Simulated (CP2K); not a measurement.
# Inner-shell spectrum of vinylallene, part 3 of 3

Wanted: line positions and strengths at the C K edge of vinylallene.

CP2K 2026.2; core excitations of vinylallene by linear-response TDDFT with core-valence separation.

So far. Step 4 (GW2X correction, C K edge): Against PBEh(45%) in aug-cc-pVDZ, the leading lines move by +6.06 eV (C1, to 287.68), +5.56 eV (C2, to 287.00), +5.92 eV (C3, to 287.64), +5.94 eV (C4, to 287.18) and +5.89 eV (C5, to 286.61). Step 6 (Another basis, C K edge): Against PBEh(45%) in aug-cc-pVDZ, the leading lines move by -0.36 eV (C1, to 281.26), -0.35 eV (C2, to 281.09), -0.32 eV (C3, to 281.40), -0.33 eV (C4, to 280.91) and -0.32 eV (C5, to 280.40); the strength of C1's goes from 0.0472 to 0.0496.

## 7. A changed run, C K edge

Level of this step: core excitations by linear-response TDDFT with core-valence separation, all-electron GAPW, PBEh(45%) (CP2K).

In this try the input is made faulty on purpose, to show what that does.

run.inp reads:

```
&GLOBAL
  PROJECT mol
  RUN_TYPE ENERGY
  PRINT_LEVEL LOW
  PREFERRED_DIAG_LIBRARY SCALAPACK
&END GLOBAL
&FORCE_EVAL
  &DFT
    BASIS_SET_FILE_NAME EMSL_BASIS_SETS
    POTENTIAL_FILE_NAME POTENTIAL
    AUTO_BASIS RI_XAS MEDIUM
    CHARGE 0
    &MGRID
      CUTOFF 300
      REL_CUTOFF 50
      NGRIDS 5
    &END MGRID
    &QS
      METHOD GAPW
    &END QS
    &POISSON
      PERIODIC NONE
      PSOLVER WAVELET
    &END POISSON
    &SCF
      SCF_GUESS ATOMIC
      EPS_SCF 1.0E-07
      MAX_SCF 3
    &END SCF
    &XC
      &XC_FUNCTIONAL
        &HYB_GGA_XC_PBEH
          _BETA 0.45
        &END HYB_GGA_XC_PBEH
      &END XC_FUNCTIONAL
      &HF
        FRACTION 0.45
        &MEMORY
          MAX_MEMORY 4800
        &END MEMORY
      &END HF
    &END XC
    &XAS_TDP
      &DONOR_STATES
        DEFINE_EXCITED BY_INDEX
        ATOM_LIST 1 2 3 4 5
        STATE_TYPES 1s 1s 1s 1s 1s
        N_SEARCH 5
        LOCALIZE
      &END DONOR_STATES
      TAMM_DANCOFF T
      N_EXCITED 30
      GRID C 150 200
      &KERNEL
        RI_REGION 3
        &XC_FUNCTIONAL
          &HYB_GGA_XC_PBEH
            _BETA 0.45
          &END HYB_GGA_XC_PBEH
        &END XC_FUNCTIONAL
        &EXACT_EXCHANGE
          FRACTION 0.45
        &END EXACT_EXCHANGE
      &END KERNEL
    &END XAS_TDP
    &LOCALIZE
    &END LOCALIZE
  &END DFT
  &SUBSYS
    &CELL
      ABC 14 14 14
      PERIODIC NONE
    &END CELL
    &TOPOLOGY
      &CENTER_COORDINATES
      &END CENTER_COORDINATES
    &END TOPOLOGY
    &COORD
      C     1.972395    1.475225    0.798561
      C     0.940650    0.682570    0.663763
      C    -0.103350   -0.115713    0.527544
      C    -0.691648   -0.493116   -0.751996
      C    -1.758685   -1.302503   -0.878393
      H     2.993096    1.084690    0.815894
      H     1.851452    2.556719    0.899436
      H    -0.566837   -0.523582    1.432353
      H    -0.217789   -0.077941   -1.644444
      H    -2.254753   -1.731247   -0.006029
      H    -2.164531   -1.555103   -1.856690
    &END COORD
    &KIND C
      BASIS_SET aug-cc-pVDZ
      POTENTIAL ALL
    &END KIND
    &KIND H
      BASIS_SET aug-cc-pVDZ
      POTENTIAL ALL
    &END KIND
  &END SUBSYS
&END FORCE_EVAL
```

Command:

```bash
$ OMP_NUM_THREADS=2 cp2k.psmp -i run.inp -o run.out
```

Numbers of over 12 decimals in the logs are rounded to 6 here.

Log:

```text
[banner, memory and clock lines left out]
 [... set-up lines ...]
 [... banner ...]
 TOTAL NUMBERS AND MAXIMUM NUMBERS
  Total number of            - Atomic kinds:                                   2
                             - Atoms:                                         11
                             - Shell sets:                                    70
                             - Shells:                                        75
                             - Primitive Cartesian functions:                127
                             - Cartesian basis functions:                    179
                             - Spherical basis functions:                    169
  Maximum angular momentum of the orbital basis functions:                     2
 SCF PARAMETERS         Density guess:                                    ATOMIC
                        max_scf:                                               3
                        max_scf_history:                                       0
                        max_diis:                                              4
                        eps_scf:                                        1.00E-07
                        eps_scf_history:                                0.00E+00
                        eps_diis:                                       1.00E-01
                        eps_eigval:                                     1.00E-05
                        level_shift [a.u.]:                             0.000000
                        Mixing method:                           DIRECT_P_MIXING
                        No outer SCF
 Extrapolation method: initial_guess
 Number of electrons:                                                         36
 Number of occupied orbitals:                                                 18
 Number of molecular orbitals:                                                18
 Number of orbital functions:                                                169
 Number of independent orbital functions:                                    169
 SCF WAVEFUNCTION OPTIMIZATION
  Step     Update method      Time    Convergence         Total energy    Change
     1 P_Mix/Diag. 0.40E+00   10.3     1.35944028      -195.0649721798 -1.95E+02
     2 P_Mix/Diag. 0.40E+00    2.8     0.59867215      -194.4035715933  6.61E-01
     3 P_Mix/Diag. 0.40E+00    2.8     0.36784064      -194.1158157362  2.88E-01
  Leaving inner SCF loop after reaching     3 steps.
  Electronic density on regular grids:        -26.7121928553        9.2878071447
  Core density on regular grids:               36.0000000000       -0.0000000000
  Hard and soft densities (Lebedev):         -214.0826770626     -204.7948696846
  Total Rho_soft + Rho1_hard - Rho1_soft      -36.0000002333
  Total charge density (r-space):              -0.0000002333
  Total Rho_soft + Rho0_soft (g-space):        -0.0000002877
  Overlap energy of the core charge distribution:               2.28078e-05
  Self energy of the core charge distribution:               -154.026577
  Core Hamiltonian energy:                                    -34.941933
  Hartree energy:                                              63.569276
  Exchange-correlation energy:                                 -6.468363
  Hartree-Fock Exchange energy:                               -12.451535
  GAPW| Exc from hard and soft atomic rho1:                    -9.878469
  GAPW| local Eh = 1 center integrals:                        -39.918238
  Total energy:                                              -194.115816
 *******************************************************************************
 *   ___                                                                       *
 *  /   \                                                                      *
 * [ABORT]                                                                     *
 *  \___/     SCF run NOT converged. To continue the calculation regardless,   *
 *    |             please set the keyword IGNORE_CONVERGENCE_FAILURE.         *
 *  O/|                                                                        *
 * /| |                                                                        *
 * / \                                                            qs_scf.F:702 *
 *******************************************************************************
```

Elapsed: 18 s, on 2 threads of Arm Neoverse V1, shared host; peak memory 1.8 GiB.

No converged result was reached; the numbers in the log don't describe the system.

The fault put into the input: the SCF is cut at three steps.

## 8. The C K edge level by level

```
           level  exact exchange (%)  C1 (eV)  C2 (eV)  C3 (eV)  C4 (eV)  C5 (eV)
             PBE                   0   268.83   268.39   268.10   268.05   267.68
       PBEh(45%)                  45   281.62   281.44   281.72   281.24   280.72
PBEh(45%) + GW2X                  45   287.68   287.00   287.64   287.18   286.61
```

Leading lines.

## 9. What came out

```
C 1s ionisation energy, PBEh(45%) + GW2X  : C1 292.32, C2 292.31, C3 292.33, C4 292.28 and C5 291.80 eV
C K edge, leading lines, PBEh(45%) + GW2X : C1 287.68 eV, C2 287.00 eV, C3 287.64 eV, C4 287.18 eV and C5 286.61 eV
```

In words: At the C K edge the leading line of C1 moves from 268.8 eV (PBE) to 281.6 eV (PBEh(45%)); with GW2X it lies at 287.7 eV (PBEh(45%)). At PBEh(45%) + GW2X the leading lines run from C5 (bonded to C and 2 H) to C1 (bonded to C and 2 H) over 1.07 eV. Lines are vertical, at one geometry, with no vibrational structure. GW2X ionisation energies and lines can be off by 1 to 2 eV either way, and a good line position may hide errors that cancel. These values hold no scalar relativity, about 0.1 eV for C 1s. Rydberg lines, and the discretised continuum above threshold, depend on the basis and the box.

[Banner, clock and machine lines of the logs are left out without a mark of their own.]

[Logs are printed without paths, hosts, clocks, repeated set-up lines and the standing remarks that a program may print on its own settings, such as how far it seeks lower states.]

[Hosts, paths, dates, database ids (printed as entryN), source tags and the programs' standing remarks are cut or masked in the printed files.]
